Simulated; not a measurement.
# Screened interactions in MnO2 (1T sheet), part 2 of 3

Wanted: the parameters of a Hubbard-Kanamori model for MnO2 (1T sheet).

Non-magnetic PBEsol, then constrained RPA, plane waves, PAW.

So far. Step 3 (Constrained RPA: Mn t2g, bands v2 to c1, 6×6×1 mesh …): On the Mn t2g shell, screening brings the on-site interaction from 17.3 eV down to U = 4.05 eV.

**4. Constrained RPA: Mn d, bands v2 to c3, 6×6×1 mesh, medium accuracy**

Level of this step: constrained RPA on PBEsol, plane waves, PAW.

input.yaml reads:

```yaml
crystal:
  lattice:
    - [0.0, -1.93377713, 1.93377713]
    - [1.93377713, 0.0, -1.93377713]
    - [16.48760825, 16.48760825, 16.48760825]
  atoms:
    - { symbol: Mn, position: [0.0, 0.0, 0.3217853089] }
    - { symbol: O, position: [0.3333333333, 0.6666666667, 0.3567021952] }
    - { symbol: O, position: [0.6666666667, 0.3333333333, 0.2868684227] }
  periodic: [true, true, false]
kpoints:
  mp_grid: { grid: [12, 12, 1] }
hamiltonian:
  xc: pbesol
scf:
  occupations: { method: gaussian, width: 0.08 }
  n_extra_bands: 19
  max_iter: 150
  lower_state_search: "off"
output:
  crpa:
    kmesh: [6, 6, 1]
    target_bands: [v2, c3]
    projections: [{ species: Mn, l: d, shell: 3 }]
  local_orbitals:
    kmesh: [12, 12, 1]
    orbitals: [{ species: Mn, l: d, shell: 3 }]
    window: { bands: [v2, c3] }
    seedname: lo
```

Command:

```
dft run input.yaml --threads 4 --pin off --max-ram 14745MiB --backend cpu --events-out ev --progress --plain --runs-dir out
```

Numbers of over 12 decimals in the logs are rounded to 6 here.

Output:

```text
[...]
Crystal: 3 atoms, lattice volume = 184.966 Å³
Basis set: ecut = 420 eV, 3641 PW (Γ)
Bands: 33, of which v1, the nominal top of the filled ones, is band 14 counted from 1 (13 counted from 0)
Symmetry: 12 space group operations
[...]
k-points: 19 of 144
[...]
SCF iter   1: F=—  HF=-4989.389922 eV  |F-HF|=—  |Δ(HF+E_count)|=         —  Δρ=7.98e-3  dr2=9.03e-2  ethr=1.77e-3  ⟨swp⟩=10.4  Hψ=4408  notcnv=0  defer=164
[...]
SCF iter   7: F=-4989.372257 eV  HF=-4989.372256 eV  |F-HF|=7.24e-7  |Δ(HF+E_count)|=   1.19e-5  Δρ=1.06e-5  dr2=6.90e-8  ethr=3.70e-10  ⟨swp⟩=21.6  Hψ=6662  notcnv=0
SCF 1 converged in 7 iterations: F = -4989.372257 eV  dr2 = 6.90e-8
[...]
cRPA screening: q 1/36
cRPA screening: q 2/36
cRPA screening: q 8/36 (q-point 3)
cRPA screening: q 14/36 (q-point 4)
cRPA screening: q 17/36 (q-point 8)
cRPA screening: q 23/36 (q-point 9)
cRPA screening: q 35/36 (q-point 15)
SCF converged after 7 iterations
Free energy (F): -4989.372257 eV
[...]
Internal energy: -4989.354056 eV  (E = F + TS)
E sigma→0 (E₀):  -4989.363156 eV
Entropy (-TS):   -0.018201 eV (-6.067 meV/atom)
Fermi energy:    -7.009126 eV
[...]
--- Band table (eV; the first three rows and the last of 19) ---
  k-point 0: bands = [... 10 lower, -8.8895, -8.8895, -8.0734, -8.0734, -6.3031, -3.6706, -3.6706, -0.5321, ... 15 higher]
  k-point 1: bands = [... 10 lower, -9.4184, -9.2724, -7.8142, -7.7131, -6.2894, -3.8914, -3.7172, -0.3164, ... 15 higher]
  k-point 2: bands = [... 10 lower, -9.8179, -9.1173, -7.6124, -7.2475, -6.2813, -4.3325, -3.8126, 0.2868, ... 15 higher]
  k-point 18: bands = [... 10 lower, -11.0125, -10.6877, -7.5575, -6.6464, -6.6464, -4.1429, -4.1429, 6.9955, ... 15 higher]
  the weakly bound empty levels are not read free of the cell's end (no_gap_told)
[...]
χ-basis size per q: N_G = 646..709
[...]
Site 0, 3D, 5 of 5 d orbitals (Wannier functions 1, 2, 3, 4, 5; wannier90's mr 1, 2, 3, 4, 5):
      screened: U = 4.5157 eV, U' = 3.6531 eV, J = 0.4081 eV
      screened d-shell averages: U_bar = F0 = 3.8256 eV, J_bar = 0.5806 eV
      screened, to within: U = 1.3e-2 eV, U' = 1.3e-2 eV, J = 7.1e-4 eV
      screened d-shell averages, to within: U_bar = 1.1e-2 eV, J_bar = 1.1e-3 eV
      bare: V = 17.3772 eV, V' = 16.1391 eV, J = 0.5479 eV
      bare d-shell averages: V_bar = F0 = 16.3867 eV, J_bar = 0.7955 eV
[...]
```

It took 81 s on 4 threads of Arm Neoverse V1, shared host; peak memory 1.4 GiB.

This step gave:

* U: 4.516 eV
* U prime (inter-orbital): 3.653 eV
* J: 0.4081 eV
* bare V: 17.38 eV
* bare J: 0.5479 eV
* stated bound on U: 0.01211 eV
* U over bare V: 0.2599
* electrons in the window: 3.000
* head of the constrained inverse dielectric matrix: 0.6977
* least eigenvalue of the projection's overlap: 0.4749
* target functions: 5
* bands in the sums: 34
* r.m.s. miss of the model bands: 0.002695 eV
* width of the target bands: 4.403 eV
* weight of the projected orbitals in the window: 0.6910

On the Mn d shell, screening brings the on-site interaction from 17.4 eV down to U = 4.52 eV.

Kanamori averages over each shell's functions. Crpa shells, by row:

```tsv
site	element	shell	orbitals	U (eV)	U' (eV)	J (eV)	bare V (eV)	bare V' (eV)	bare J (eV)	bound on U (eV)
1	Mn	3D	5	4.516	3.653	0.4081	17.38	16.14	0.5479	0.01211
```

Density-density elements U_iijj, eV. U matrix, by row:

```tsv
orbital	Mn1 dz2	Mn1 dxz	Mn1 dyz	Mn1 dx2-y2	Mn1 dxy
Mn1 dz2	4.346	3.785	3.785	3.415	3.469
Mn1 dxz	3.785	4.629	3.679	3.575	3.679
Mn1 dyz	3.785	3.679	4.629	3.575	3.679
Mn1 dx2-y2	3.415	3.575	3.575	4.346	3.891
Mn1 dxy	3.469	3.679	3.679	3.891	4.629
```

Exchange elements U_ijji, eV. J matrix, by row:

```tsv
orbital	Mn1 dz2	Mn1 dxz	Mn1 dyz	Mn1 dx2-y2	Mn1 dxy
Mn1 dz2	-	0.327	0.327	0.466	0.461
Mn1 dxz	0.327	-	0.462	0.416	0.462
Mn1 dyz	0.327	0.462	-	0.416	0.462
Mn1 dx2-y2	0.466	0.416	0.416	-	0.283
Mn1 dxy	0.461	0.462	0.462	0.283	-
```

Projected local orbitals of the target window. The electronic bands at the labelled points (eV, zero at the Fermi level; # counts the bands kept):

```tsv
point	#1	#2	#3	#4	#5
Γ	-1.06	-1.06	0.71	3.34	3.34
halfway	-0.54	0.01	0.67	2.46	3.15
M	-0.77	-0.20	0.36	3.11	3.33
halfway	-0.51	0.02	0.38	2.98	3.05
K	-0.55	0.36	0.36	2.87	2.87
halfway	-0.36	0.15	0.54	2.68	2.81
Γ	-1.06	-1.06	0.71	3.34	3.34
```

The same for Kohn-Sham, solved directly:

```tsv
point	#1	#2	#3	#4	#5
Γ	-1.06	-1.06	0.71	3.34	3.34
M	-0.77	-0.20	0.36	3.11	3.33
K	-0.55	0.36	0.36	2.87	2.87
Γ	-1.06	-1.06	0.71	3.34	3.34
```

The first set of electronic bands as a text plot (rows in eV, shown from -1.1 to 2.8 only):

```
    2.7 |     **      **                   ***********   **
    2.6 |       **  **                                ***
    2.4 |         **
    2.2 |
    2.1 |
    1.9 |
    1.8 |
    1.6 |
    1.4 |
    1.3 |
    1.1 |
    1.0 |
    0.8 | ********                                       *******
    0.6 |*        ****                                ***       *
    0.5 |             ****          *****  ****     **
    0.3 |                 **********  *******  *****
    0.1 |                           **       *****  **
    0.0 |         ********        **                  ***
   -0.2 |       **        ********             ***       **
   -0.3 |     **                             **   *******
   -0.5 |       ******            ***********            ****
   -0.7 |   ****      ******   ***                         **
   -0.8 |   **              ***                              ***
   -1.0 |***                                                    *
         Γ                   M           K                      Γ
```

Onsite levels, by row:

```tsv
orbital	level less Fermi level (eV)
Mn1 dz2	2.812
Mn1 dxz	0.0722
Mn1 dyz	0.0722
Mn1 dx2-y2	2.812
Mn1 dxy	0.0722
```

Largest distinct elements between sites. Hoppings, by row:

```tsv
from	to	cell	distance (Å)	t (eV)
Mn1 dz2	Mn1 dxy	-1 -1 0	2.735	0.3535
Mn1 dx2-y2	Mn1 dxz	0 -1 0	2.735	-0.3061
Mn1 dz2	Mn1 dxz	0 -1 0	2.735	-0.1768
Mn1 dxy	Mn1 dyz	0 1 0	2.735	0.1415
Mn1 dx2-y2	Mn1 dx2-y2	-2 -2 0	5.47	0.1001
Mn1 dxy	Mn1 dxy	-1 -1 0	2.735	-0.0976
Mn1 dx2-y2	Mn1 dz2	-2 0 0	5.47	0.0671
Mn1 dxz	Mn1 dxz	0 -2 0	5.47	-0.0619
Mn1 dxy	Mn1 dz2	1 -1 0	4.737	0.0615
Mn1 dz2	Mn1 dz2	0 2 0	5.47	0.0613
Mn1 dz2	Mn1 dz2	-2 -2 0	5.47	-0.055
Mn1 dz2	Mn1 dz2	-1 -1 0	2.735	-0.054
```

**5. Constrained RPA: Mn t2g + anion p, bands v8 to c1, 6×6×1 mesh, medium accuracy**

input.yaml, the sections that differ from step 4:

```yaml
output:
  crpa:
    kmesh: [6, 6, 1]
    target_bands: [v8, c1]
    projections:
      - { species: Mn, l: d, shell: 3, orbitals: [dxz, dyz, dxy] }
      - { species: O, l: p, shell: 2 }
  local_orbitals:
    kmesh: [12, 12, 1]
    orbitals:
      - { species: Mn, l: d, shell: 3, orbitals: [dxz, dyz, dxy] }
      - { species: O, l: p, shell: 2 }
    window: { bands: [v8, c1] }
    seedname: lo
# crystal, kpoints, hamiltonian, scf: as in step 4
```

Output:

```text
[...]
Crystal: 3 atoms, lattice volume = 184.966 Å³
Basis set: ecut = 420 eV, 3641 PW (Γ)
Bands: 33, of which v1, the nominal top of the filled ones, is band 14 counted from 1 (13 counted from 0)
Symmetry: 12 space group operations
[...]
k-points: 19 of 144
[...]
SCF iter   1: F=—  HF=-4989.389922 eV  |F-HF|=—  |Δ(HF+E_count)|=         —  Δρ=7.98e-3  dr2=9.03e-2  ethr=1.77e-3  ⟨swp⟩=10.4  Hψ=4408  notcnv=0  defer=164
[...]
SCF iter   7: F=-4989.372257 eV  HF=-4989.372256 eV  |F-HF|=7.24e-7  |Δ(HF+E_count)|=   1.19e-5  Δρ=1.06e-5  dr2=6.90e-8  ethr=3.70e-10  ⟨swp⟩=21.6  Hψ=6662  notcnv=0
SCF 1 converged in 7 iterations: F = -4989.372257 eV  dr2 = 6.90e-8
[...]
cRPA screening: q 1/36
cRPA screening: q 2/36
cRPA screening: q 6/36 (q-point 3)
cRPA screening: q 10/36 (q-point 4)
cRPA screening: q 12/36 (q-point 8)
cRPA screening: q 14/36 (q-point 9)
cRPA screening: q 18/36 (q-point 10)
cRPA screening: q 22/36 (q-point 11)
cRPA screening: q 26/36 (q-point 12)
cRPA screening: q 28/36 (q-point 15)
cRPA screening: q 30/36 (q-point 16)
cRPA screening: q 34/36 (q-point 17)
cRPA screening: q 36/36 (q-point 22)
SCF converged after 7 iterations
Free energy (F): -4989.372257 eV
[...]
Internal energy: -4989.354056 eV  (E = F + TS)
E sigma→0 (E₀):  -4989.363156 eV
Entropy (-TS):   -0.018201 eV (-6.067 meV/atom)
Fermi energy:    -7.009126 eV
[...]
--- Band table (eV; the first three rows and the last of 19) ---
  k-point 0: bands = [... 10 lower, -8.8895, -8.8895, -8.0734, -8.0734, -6.3031, -3.6706, -3.6706, -0.5321, ... 15 higher]
  k-point 1: bands = [... 10 lower, -9.4184, -9.2724, -7.8142, -7.7131, -6.2894, -3.8914, -3.7172, -0.3164, ... 15 higher]
  k-point 2: bands = [... 10 lower, -9.8179, -9.1173, -7.6124, -7.2475, -6.2813, -4.3325, -3.8126, 0.2868, ... 15 higher]
  k-point 18: bands = [... 10 lower, -11.0125, -10.6877, -7.5575, -6.6464, -6.6464, -4.1429, -4.1429, 6.9955, ... 15 higher]
  the weakly bound empty levels are not read free of the cell's end (no_gap_told)
[...]
χ-basis size per q: N_G = 646..709
[...]
Each shell's averages of U are screened by what lies outside the whole window alone: parameters of one model of all the shells.
    Site 0, 3D, 3 of 5 d orbitals (Wannier functions 1, 2, 3; wannier90's mr 2, 3, 5):
      screened: U = 6.2773 eV, U' = 4.9496 eV, J = 0.6570 eV
      screened, to within: U = 1.1e-2 eV, U' = 1.1e-2 eV, J = 9.5e-4 eV
      bare: V = 22.2986 eV, V' = 20.6120 eV, J = 0.8419 eV
    Site 1, 2P, 3 of 3 p orbitals (Wannier functions 4, 5, 6; wannier90's mr 1, 2, 3):
      screened: U = 6.3044 eV, U' = 4.9301 eV, J = 0.6214 eV
      screened, to within: U = 9.4e-3 eV, U' = 9.4e-3 eV, J = 8.9e-4 eV
      bare: V = 18.1325 eV, V' = 16.1375 eV, J = 0.8603 eV
    Site 2, 2P, 3 of 3 p orbitals (Wannier functions 7, 8, 9; wannier90's mr 1, 2, 3):
      screened: U = 6.3044 eV, U' = 4.9301 eV, J = 0.6214 eV
      screened, to within: U = 9.4e-3 eV, U' = 9.4e-3 eV, J = 8.9e-4 eV
      bare: V = 18.1325 eV, V' = 16.1375 eV, J = 0.8603 eV
[...]
```

The job ended after 4.2 min (4 threads; peak memory 1.4 GiB; 16 min of CPU time).

Numbers from this step:

- U: 6.277 eV
- U prime (inter-orbital): 4.950 eV
- J: 0.6570 eV
- bare V: 22.30 eV
- bare J: 0.8419 eV
- stated bound on U: 0.01058 eV
- U over bare V: 0.2815
- electrons in the window: 15.00
- head of the constrained inverse dielectric matrix: 0.7206
- least eigenvalue of the projection's overlap: 0.4558
- target functions: 9
- bands in the sums: 30
- r.m.s. miss of the model bands: 1.05e-4 eV
- width of the target bands: 8.224 eV
- weight of the projected orbitals in the window: 0.9712

On the Mn t2g shell, screening brings the on-site interaction from 22.3 eV down to U = 6.28 eV.

Kanamori averages over each shell's functions. Crpa shells, by row:

```tsv
site	element	shell	orbitals	U (eV)	U' (eV)	J (eV)	bare V (eV)	bare V' (eV)	bare J (eV)	bound on U (eV)
1	Mn	3D	3	6.277	4.95	0.657	22.3	20.61	0.8419	0.01058
2	O	2P	3	6.304	4.93	0.6214	18.13	16.14	0.8603	0.009349
3	O	2P	3	6.304	4.93	0.6214	18.13	16.14	0.8603	0.009349
```

Density-density elements U_iijj, eV. U matrix, by row:

```tsv
orbital	Mn1 dxz	Mn1 dyz	Mn1 dxy	O2 pz	O2 px	O2 py	O3 pz	O3 px	O3 py
Mn1 dxz	6.277	4.95	4.95	2.781	3.35	2.738	2.608	2.608	3.075
Mn1 dyz	4.95	6.277	4.95	2.608	3.075	2.608	2.781	2.738	3.35
Mn1 dxy	4.95	4.95	6.277	2.738	3.35	2.781	2.738	2.781	3.35
O2 pz	2.781	2.608	2.738	6.304	4.93	4.93	2.224	2.354	2.354
O2 px	3.35	3.075	3.35	4.93	6.304	4.93	2.354	2.482	2.58
O2 py	2.738	2.608	2.781	4.93	4.93	6.304	2.354	2.58	2.482
O3 pz	2.608	2.781	2.738	2.224	2.354	2.354	6.304	4.93	4.93
O3 px	2.608	2.738	2.781	2.354	2.482	2.58	4.93	6.304	4.93
O3 py	3.075	3.35	3.35	2.354	2.58	2.482	4.93	4.93	6.304
```

Exchange elements U_ijji, eV. J matrix, by row:

```tsv
orbital	Mn1 dxz	Mn1 dyz	Mn1 dxy	O2 pz	O2 px	O2 py	O3 pz	O3 px	O3 py
Mn1 dxz	-	0.657	0.657	0.034	0.122	0.007	0.005	0.005	0.112
Mn1 dyz	0.657	-	0.657	0.005	0.112	0.005	0.034	0.007	0.122
Mn1 dxy	0.657	0.657	-	0.007	0.122	0.034	0.007	0.034	0.122
O2 pz	0.034	0.005	0.007	-	0.621	0.621	0.001	0.003	0.003
O2 px	0.122	0.112	0.122	0.621	-	0.621	0.003	0.007	0.028
O2 py	0.007	0.005	0.034	0.621	0.621	-	0.003	0.028	0.007
O3 pz	0.005	0.034	0.007	0.001	0.003	0.003	-	0.621	0.621
O3 px	0.005	0.007	0.034	0.003	0.007	0.028	0.621	-	0.621
O3 py	0.112	0.122	0.122	0.003	0.028	0.007	0.621	0.621	-
```

Projected local orbitals of the target window. Electronic bands along the path, in eV, zero at the Fermi level; # counts the bands kept:

```tsv
point	#5	#6	#7	#8	#9
Γ	-1.88	-1.88	-1.06	-1.06	0.71
halfway	-3.21	-2.05	-0.54	0.01	0.67
M	-3.22	-2.94	-0.77	-0.20	0.36
halfway	-4.03	-3.13	-0.51	0.02	0.38
K	-4.00	-3.68	-0.55	0.36	0.36
halfway	-3.96	-2.10	-0.36	0.15	0.54
Γ	-1.88	-1.88	-1.06	-1.06	0.71
```

The same for Kohn-Sham, solved directly:

```tsv
point	#5	#6	#7	#8	#9
Γ	-1.88	-1.88	-1.06	-1.06	0.71
M	-3.22	-2.94	-0.77	-0.20	0.36
K	-4.00	-3.68	-0.55	0.36	0.36
Γ	-1.88	-1.88	-1.06	-1.06	0.71
```

The first set of electronic bands as a text plot (rows in eV):

```
    0.6 |*****************          *****  ****     *************
    0.2 |                 ****************************
   -0.1 |       ********************           ***    *****
   -0.5 |   ************        ***************   ***********
   -0.8 | ****          ********                           *****
   -1.2 |*                                                      *
   -1.5 |
   -1.8 |*                                            ***       *
   -2.2 | **  ********                              **   *******
   -2.5 |*****        **                          **       ******
   -2.9 |   ******      **********             ***         **
   -3.2 |         *************   ****       **          **
   -3.6 |     **               ***    *******         *****
   -3.9 |                         **  *******       **
   -4.2 |       **                  ****   *********  ***
   -4.6 |         **  ***************          *******
   -4.9 |           **         ***  **       *******
   -5.3 |           ***********       ***  **       **
   -5.6 |     ******************         **         *******
   -6.0 |*****  **              ****              **     ********
   -6.3 |   ******                  *************************
   -6.6 |***      ****               ***   ****              ****
   -7.0 |             **           **
   -7.3 |               ***********
         Γ                   M           K                      Γ
```

[end of part 2 of 3]

[Paths, hosts, dates, memory and timing lines, banners, echoed tables and standing remarks are left out of the program output.]

[Logs are printed without paths, hosts, clocks, repeated set-up lines and the standing remarks that a program may print on its own settings, such as how far it seeks lower states.]

[Runs of the session that timed out or met a known fault of the program may be left out.]

[Hosts, paths, dates, database ids (printed as entryN), source tags and the programs' standing remarks are cut or masked in the printed files.]
